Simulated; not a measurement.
# Quasiparticle gap of SrCl2 (fluorite (111) film, 2 layers)

How far does one-shot GW move the LDA gap of SrCl2 (fluorite (111) film, 2 layers)?

Program: an electronic-structure code. Level of theory: LDA, then G0W0 on it, plane waves, PAW. Results are calculated unless marked as measured.

Most raw output is cut from this account.

### 1. Set-up

The cell holds 6 atoms: 4 Cl and 2 Sr. Cell: a = 4.933 Å, b = 4.933 Å, c = 39.300 Å, α = 90.0°, β = 90.0°, γ = 120.0°. It derives from SrCl2. Vacuum lies along c.

The start is a generated structure, not a measured one. The default PAW set here is soft_2. Its files were made with PBE. The Coulomb interaction is cut off across the vacuum.

### 2. Relaxing the structure

The structure is relaxed first.

This step: DFT, LDA, plane waves, PAW.

The input, input.yaml:

```yaml
crystal:
  lattice:
    - [4.9332718803, 0.0, 0.0]
    - [-2.4666359402, 4.2723387721, 0.0]
    - [0.0, 0.0, 39.3]
  atoms:
    - { symbol: Cl, position: [0.6666666667, 0.3333333333, 0.5256234073] }
    - { symbol: Sr, position: [0.0, 0.0, 0.5512468145] }
    - { symbol: Cl, position: [0.3333333333, 0.6666666667, 0.5768702218] }
    - { symbol: Cl, position: [0.3333333333, 0.6666666667, 0.4231297782] }
    - { symbol: Sr, position: [0.6666666667, 0.3333333333, 0.4487531855] }
    - { symbol: Cl, position: [0.0, 0.0, 0.4743765927] }
  periodic: [true, true, false]
kpoints:
  mp_grid: { grid: [6, 6, 1] }
hamiltonian:
  xc: lda
scf:
  occupations: { method: fermi_dirac, width: 0.02 }
relax:
  f_tol: 0.02
  max_steps: 100
```

Launch:

```
> dft run input.yaml --threads 4 --pin off --max-ram 17510MiB --backend cpu --events-out ev --progress --plain --runs-dir out
```

It took 10 s on 4 threads of Arm Neoverse V1, shared host; peak memory 1 GiB; 38 s of CPU time.

Step by step:

```csv
step,energy less that of the first step (eV),largest force component (eV/Å)
1,0.0000,0.3716
2,-0.0607,0.2108
3,-0.0704,0.0202
4,-0.0706,0.0012
```

The run keeps the 12 symmetry operations that it works with, so distortions that break them were not tested.

The atoms that moved most (Å):

```csv
atom,dx,dy,dz,length
Cl4,0.000,0.000,0.171,0.171
Cl3,0.000,0.000,-0.171,0.171
Sr5,0.000,0.000,0.138,0.138
Sr2,0.000,0.000,-0.138,0.138
Cl1,0.000,0.000,-0.024,0.024
Cl6,0.000,0.000,0.024,0.024
```

Final coordinates:

```cif
data_structure
_symmetry_space_group_name_H-M 'P 1'
_symmetry_Int_Tables_number 1
_cell_length_a 4.9333
_cell_length_b 4.9333
_cell_length_c 39.3000
_cell_angle_alpha 90.000
_cell_angle_beta 90.000
_cell_angle_gamma 120.000
_cell_volume 828.31
loop_
_atom_site_label
_atom_site_type_symbol
_atom_site_fract_x
_atom_site_fract_y
_atom_site_fract_z
_atom_site_occupancy
Cl1 Cl 0.66667 0.33333 0.52500 1
Sr2 Sr 0.00000 0.00000 0.54774 1
Cl3 Cl 0.33333 0.66667 0.57251 1
Cl4 Cl 0.33333 0.66667 0.42749 1
Sr5 Sr 0.66667 0.33333 0.45226 1
Cl6 Cl 0.00000 0.00000 0.47500 1
```

### 3. The LDA band structure

Levels along a band path and on the mesh show where this functional puts the band edges.

The cell differs from the one that the last finished run ended in (c 39.300 → 34.600 Å).

The input, input.yaml:

```yaml
crystal:
  lattice:
    - [4.9332718803, 0.0, 0.0]
    - [-2.4666359402, 4.2723387721, 0.0]
    - [0.0, 0.0, 34.6]
  atoms:
    - { symbol: Cl, position: [0.6666666667, 0.3333333333, 0.5283983779] }
    - { symbol: Sr, position: [0.0, 0.0, 0.5542290887] }
    - { symbol: Cl, position: [0.3333333333, 0.6666666667, 0.5823571795] }
    - { symbol: Cl, position: [0.3333333333, 0.6666666667, 0.4176428205] }
    - { symbol: Sr, position: [0.6666666667, 0.3333333333, 0.4457709113] }
    - { symbol: Cl, position: [0.0, 0.0, 0.4716016221] }
  periodic: [true, true, false]
kpoints:
  mp_grid: { grid: [6, 6, 1] }
  band_path:
    path:
      - [0, 0, 0]
      - [0.5, 0, 0]
      - [0.3333333333333, 0.3333333333333, 0]
      - [0, 0, 0]
    npoints: 10
hamiltonian:
  xc: lda
scf:
  occupations: { method: fermi_dirac, width: 0.02 }
  n_extra_bands: 6
output:
  eigenvalues: true
  forces: true
  stress: true
  write_density: true
  write_potential: true
  elf: true
  volumetric_format: npy
```

It took 10 s on 4 threads; peak memory 0.96 GiB.

Numbers from this step:

```
filled bands                    : 24
gap                             : 5.010 eV
valence top at                  : M
conduction bottom at            : Γ
least direct gap                : 5.268 eV
cell height                     : 34.6 Å
thickness between outer atoms   : 5.699 Å
ionisation potential (top face) : 7.187 eV
electron affinity (top face)    : 2.177 eV
```

Over mesh and path the gap is 5.010 eV, from k = (0.500, 0.000, 0.000) to k = Γ. The least direct gap found is 5.268 eV, at k = Γ. The program's warnings for this run: xc potential rough in thin density.

The electronic bands at the labelled points (eV, zero at the top of the highest nominally filled band):

```csv
point,band 21,band 22,band 23,band 24,band 25,band 26,band 27,band 28
Γ,-0.52,-0.41,-0.26,-0.26,5.01,5.71,6.07,6.07
halfway,-0.39,-0.31,-0.30,-0.14,5.71,5.99,6.23,6.31
M,-0.46,-0.43,-0.17,0.00,5.59,6.26,6.54,6.58
halfway,-0.48,-0.27,-0.19,-0.03,5.79,6.32,6.34,6.65
K,-0.32,-0.28,-0.28,-0.04,5.94,6.33,6.33,6.79
halfway,-0.51,-0.32,-0.22,-0.12,5.87,6.12,6.13,6.37
Γ,-0.52,-0.41,-0.26,-0.26,5.01,5.71,6.07,6.07
```

ELF in the ca plane at fractional y = 0.000, with atoms of Sr and Cl within 0.2 Å of it. It is the smooth field of the valence electrons, not physical close to the nuclei.

Values, 7 rows by 16 columns, each cell a mean:
```
0.00 0.00 0.00 0.00 0.00 0.00 0.00 0.04 0.64 0.76 0.72 0.45 0.68 0.54 0.01 0.00
0.00 0.00 0.00 0.00 0.00 0.01 0.05 0.07 0.22 0.66 0.37 0.11 0.38 0.12 0.06 0.01
0.00 0.00 0.00 0.00 0.00 0.03 0.25 0.34 0.07 0.06 0.08 0.23 0.07 0.31 0.29 0.05
0.00 0.00 0.00 0.00 0.00 0.05 0.33 0.44 0.09 0.02 0.13 0.39 0.10 0.43 0.36 0.07
0.00 0.00 0.00 0.00 0.00 0.02 0.19 0.26 0.06 0.17 0.09 0.15 0.06 0.22 0.23 0.04
0.00 0.00 0.00 0.00 0.00 0.00 0.03 0.04 0.35 0.79 0.51 0.20 0.60 0.20 0.03 0.01
0.00 0.00 0.00 0.00 0.00 0.00 0.00 0.05 0.69 0.64 0.74 0.50 0.52 0.62 0.01 0.00
```
Columns run along c (16.0 Å, from fractional 0.20 to 0.66 of the cell), rows up along a (4.9 Å). Atoms in or near the plane, at fractional coordinates: Sr at (0.55, 0.00), Cl at (0.47, 0.00).

Valence density in the ca plane at fractional y = 0.000, with atoms of Sr and Cl within 0.2 Å of it. It is the smooth field of the valence electrons, not physical close to the nuclei.

Values in e/Å³, 7 rows by 16 columns, each cell a mean:
```
0.0 0.0 0.0 0.0 0.0 0.0 0.0 0.0 0.4 1.4 0.7 0.6 2.2 0.5 0.0 0.0
0.0 0.0 0.0 0.0 0.0 0.0 0.0 0.0 0.1 0.4 0.1 0.1 0.4 0.1 0.0 0.0
0.0 0.0 0.0 0.0 0.0 0.0 0.0 0.1 0.1 0.1 0.0 0.1 0.1 0.1 0.0 0.0
0.0 0.0 0.0 0.0 0.0 0.0 0.0 0.1 0.1 0.0 0.0 0.1 0.1 0.1 0.0 0.0
0.0 0.0 0.0 0.0 0.0 0.0 0.0 0.1 0.1 0.1 0.0 0.1 0.1 0.1 0.0 0.0
0.0 0.0 0.0 0.0 0.0 0.0 0.0 0.0 0.1 0.7 0.3 0.2 0.8 0.2 0.0 0.0
0.0 0.0 0.0 0.0 0.0 0.0 0.0 0.0 0.4 1.3 0.9 0.8 2.3 0.7 0.0 0.0
```
Columns run along c (16.0 Å, from fractional 0.20 to 0.66 of the cell), rows up along a (4.9 Å). Atoms in or near the plane, at fractional coordinates: Sr at (0.55, 0.00), Cl at (0.47, 0.00).

### 4. The quasiparticle correction

G0W0 replaces the xc potential by a self-energy built once from the orbitals of the start. Levels are corrected in the window of bands that the input names, at points of the mesh.

This step: G0W0 on LDA, plane waves, PAW.

input.yaml, the sections that differ from step 3:

```yaml
kpoints:
  mp_grid: { grid: [3, 3, 1] }
scf:
  occupations: { method: fixed }
  convergence: { dr2_threshold: 1.0e-10 }
gw:
  n_empty_bands: 867
  ecut_chi: 65.0
  qp_bands: [v2, c2]
  qp_kpoints: band_edges
  screening: { model: contour_deformation }
# crystal, hamiltonian: as in step 3
# output: removed
```

Wall time 4 min (4 threads); peak memory 6.6 GiB.

Numbers from this step:

| Item | Value |
| --- | --- |
| bands summed | 891 |
| plane waves in the screening matrix | 879 |
| q-points in the mesh | 9 |
| G0W0 gap over the corrected points | 7.915 eV |
| k of the valence top | 0.3333, 0.3333, 0 |
| k of the conduction bottom | 0, 0, 0 |
| starting gap on the mesh | 5.053 eV |
| Z at the valence top | 0.8017 |
| Z at the conduction bottom | 0.8756 |
| least direct G0W0 gap over the corrected points | 8.127 eV |

Over all 3 irreducible mesh points the G0W0 gap is 7.915 eV, from k = (0.333, 0.333, 0.000) to k = Γ. The LDA gap of this run on the mesh is 5.053 eV. The two states that bound the G0W0 gap lie that far apart at the start, so the correction of the gap is 7.915 − 5.053 = +2.862 eV. The start of this run differs from the step before in mesh (6×6×1 and 3×3×1).

Labels follow the order of the start: v1 is the top filled band, c1 the lowest empty one; levels that stay degenerate share a row, the window can cut a multiplet, doubted levels are not marked in this list, bands outside the window were not corrected, and the list may be a part of the corrected levels. The levels before and after the correction (eV, zero at the valence-band top of each column):

```csv
,conduction bottom,valence top
Kohn-Sham,5.05,0.00
G0W0,7.92,0.00
```

```csv
,level,occupation,energy (eV)
Kohn-Sham,Γ v2-v1,2,-0.215
Kohn-Sham,Γ c1,0,5.053
Kohn-Sham,Γ c2,0,5.756
Kohn-Sham,(0.333 0.333 0) v2,2,-0.232
Kohn-Sham,(0.333 0.333 0) v1,2,0.000
Kohn-Sham,(0.333 0.333 0) c1,0,5.982
Kohn-Sham,(0.333 0.333 0) c2,0,6.372
G0W0,Γ v2-v1,2,-0.211
G0W0,Γ c1,0,7.915
G0W0,Γ c2,0,8.511
G0W0,(0.333 0.333 0) v2,2,-0.210
G0W0,(0.333 0.333 0) v1,2,0.000
G0W0,(0.333 0.333 0) c1,0,9.309
G0W0,(0.333 0.333 0) c2,0,9.746
```

The parts of the quasiparticle energy for the two states that bound the G0W0 gap, in eV on the run's own scale (QP = start + Σx + Σc − Vxc, with Σc at the quasiparticle energy):

```csv
edge,k,band,start,Σx,Σc,Vxc,Z,QP
valence top,"(0.333, 0.333, 0.000)",24,−7.229,−20.704,2.519,−16.591,0.802,−8.823
conduction bottom,Γ,25,−2.176,−3.861,−2.634,−7.763,0.876,−0.908
```

### 5. Spin-orbit coupling in LDA

This run has two-component orbitals with spin-orbit coupling.

This step: DFT, LDA with spin-orbit coupling, plane waves, PAW.

input.yaml, the sections that differ from step 4:

```yaml
kpoints:
  mp_grid: { grid: [6, 6, 1] }
  band_path:
    path: [[0.0, 0.0, 0.0], [0.5, 0.0, 0.0], [0.3333333333, 0.3333333333, 0.0]]
    npoints: 1
scf:
  occupations: { method: fixed }
  n_extra_bands: 12
magnetization:
  noncollinear: true
  spin_orbit: true
output:
  eigenvalues: true
  forces: true
  stress: true
# crystal, hamiltonian: as in step 4
# gw: removed
```

Wall time 40 s (4 threads); peak memory 2.4 GiB; 2.6 min of CPU time.

Numbers from this step:

```yaml
gap: 5.008 eV
valence_top_at: M
conduction_bottom_at: Γ
least_direct_gap: 5.218 eV
cell_height: 34.6 Å
thickness_between_outer_atoms: 5.699 Å
ionisation_potential_top_face: 7.185 eV
electron_affinity_top_face: 2.177 eV
```

Over mesh and listed points the gap is 5.008 eV, from k = (0.500, 0.000, 0.000) to k = Γ. The least direct gap found is 5.218 eV, at k = Γ. LDA+SOC against LDA: 5.008 − 5.010 = −0.002 eV, with the same mesh, set of files (read in its fully relativistic form for the spin-orbit run) and cutoff, and both edges at the same k points. The spin-orbit run sees mesh and listed points alone, so its gap is an upper bound: the coupling can move an edge off these points, and the change over the zone, its sign included where it is small, is not known.

### 6. Side by side

Each gap is the least one over the points named; times are wall times on shared hosts, not benchmarks. A G0W0 time includes the run's own self-consistent start. Runs with listed points see these and the mesh alone, so an edge that moves elsewhere is missed. Rows marked * are further runs, not shown as steps, whose inputs differ from the G0W0 step on the same start in the columns given; solver thresholds can differ too.

```csv
level,mesh,"files, cutoff","bands summed, screening",points,gap (eV),valence top,conduction bottom,least direct gap (eV),time
LDA,6×6×1,"soft_2 PAW, 420 eV",-,mesh and path,5.010,"(0.500, 0.000, 0.000)",Γ,5.268,10 s
LDA+SOC,6×6×1,"soft_2 PAW, 420 eV",-,mesh and listed points,5.008,"(0.500, 0.000, 0.000)",Γ,5.218,40 s
G0W0@LDA*,3×3×1,"soft_2 PAW, 420 eV","381, 36 eV",all 3 irreducible mesh points,7.762,"(0.333, 0.333, 0.000)",Γ,7.968,55 s
G0W0@LDA,3×3×1,"soft_2 PAW, 420 eV","891, 65 eV",all 3 irreducible mesh points,7.915,"(0.333, 0.333, 0.000)",Γ,8.127,4 min
```

### 7. Summary of results

```yaml
lda_gap_over_mesh_and_path: 5.010 eV, from k = (0.500, 0.000, 0.000) to k = Γ
g0w0_lda_gap_over_all_3_irreducible_mesh_points: 7.915 eV, from k = (0.333, 0.333, 0.000) to k = Γ
lda_soc_gap_over_mesh_and_listed_points: 5.008 eV
gw_settings: 3×3×1 mesh, 867 empty bands, screening to 65 eV
known_limits: finite bands, screening cutoff and k mesh; no spin-orbit coupling in G0W0; screening cutoff under 40 eV in some runs
```

Over all 3 irreducible mesh points the G0W0 gap is 7.915 eV, from k = (0.333, 0.333, 0.000) to k = Γ. The LDA gap of this run on the mesh is 5.053 eV. The two states that bound the G0W0 gap lie that far apart at the start, so the correction of the gap is 7.915 − 5.053 = +2.862 eV. The valence state moves by −8.823 − (−7.229) = −1.594 eV and the conduction state by −0.908 − (−2.176) = +1.268 eV, on the run's own scale; with 381 bands the edge states move by −1.391 and +1.318 eV, so the split between the edges depends on the bands and cutoff. Over mesh and path, LDA puts the valence top at k = (0.500, 0.000, 0.000), where no G0W0 correction was computed. The G0W0 gap over the whole zone is therefore not known from this run; at its settings it can only be equal to or under the 7.915 eV found, and no correction is carried over from another point. For the start itself the gap is 5.010 eV over mesh and path and 5.053 eV on the mesh of the G0W0 run, in runs that differ in mesh (6×6×1 and 3×3×1). From 381 bands and 36 eV to 891 bands and 65 eV the gap moves by 7.915 − 7.762 = +0.153 eV; bands and screening cutoff rise together, so their parts are not told apart. Two runs can't test a law of convergence, so the limit is not known. LDA+SOC against LDA: 5.008 − 5.010 = −0.002 eV, with the same mesh, set of files (read in its fully relativistic form for the spin-orbit run) and cutoff, and both edges at the same k points. The spin-orbit run sees mesh and listed points alone, so its gap is an upper bound: the coupling can move an edge off these points, and the change over the zone, its sign included where it is small, is not known. What spin-orbit coupling does to the G0W0 levels was not computed, so no sum with the G0W0 gap is formed. The G0W0 runs are scalar-relativistic. No pair of G0W0 runs that differ in the mesh alone is shown (3×3×1 is a supercell whose nearest images lie 15 Å apart), so the error from the mesh is not known here. G0W0 is shown with one set of atomic data (soft_2 PAW), so the error from the files is not known here. A screening cutoff under 40 eV is crude: G0W0@LDA with 381 bands at 36 eV.

[Paths, hosts, dates, memory and timing lines, banners, echoed tables and standing remarks are left out of the program output.]

[Logs are printed without paths, hosts, clocks, repeated set-up lines and the standing remarks that a program may print on its own settings, such as how far it seeks lower states.]

[Runs of the session that timed out or met a known fault of the program may be left out.]

[Cells called generated may have been cut or substituted from an entry of the Crystallography Open Database or the Materials Project.]

[Hosts, paths, dates, database ids (printed as entryN), source tags and the programs' standing remarks are cut or masked in the printed files.]
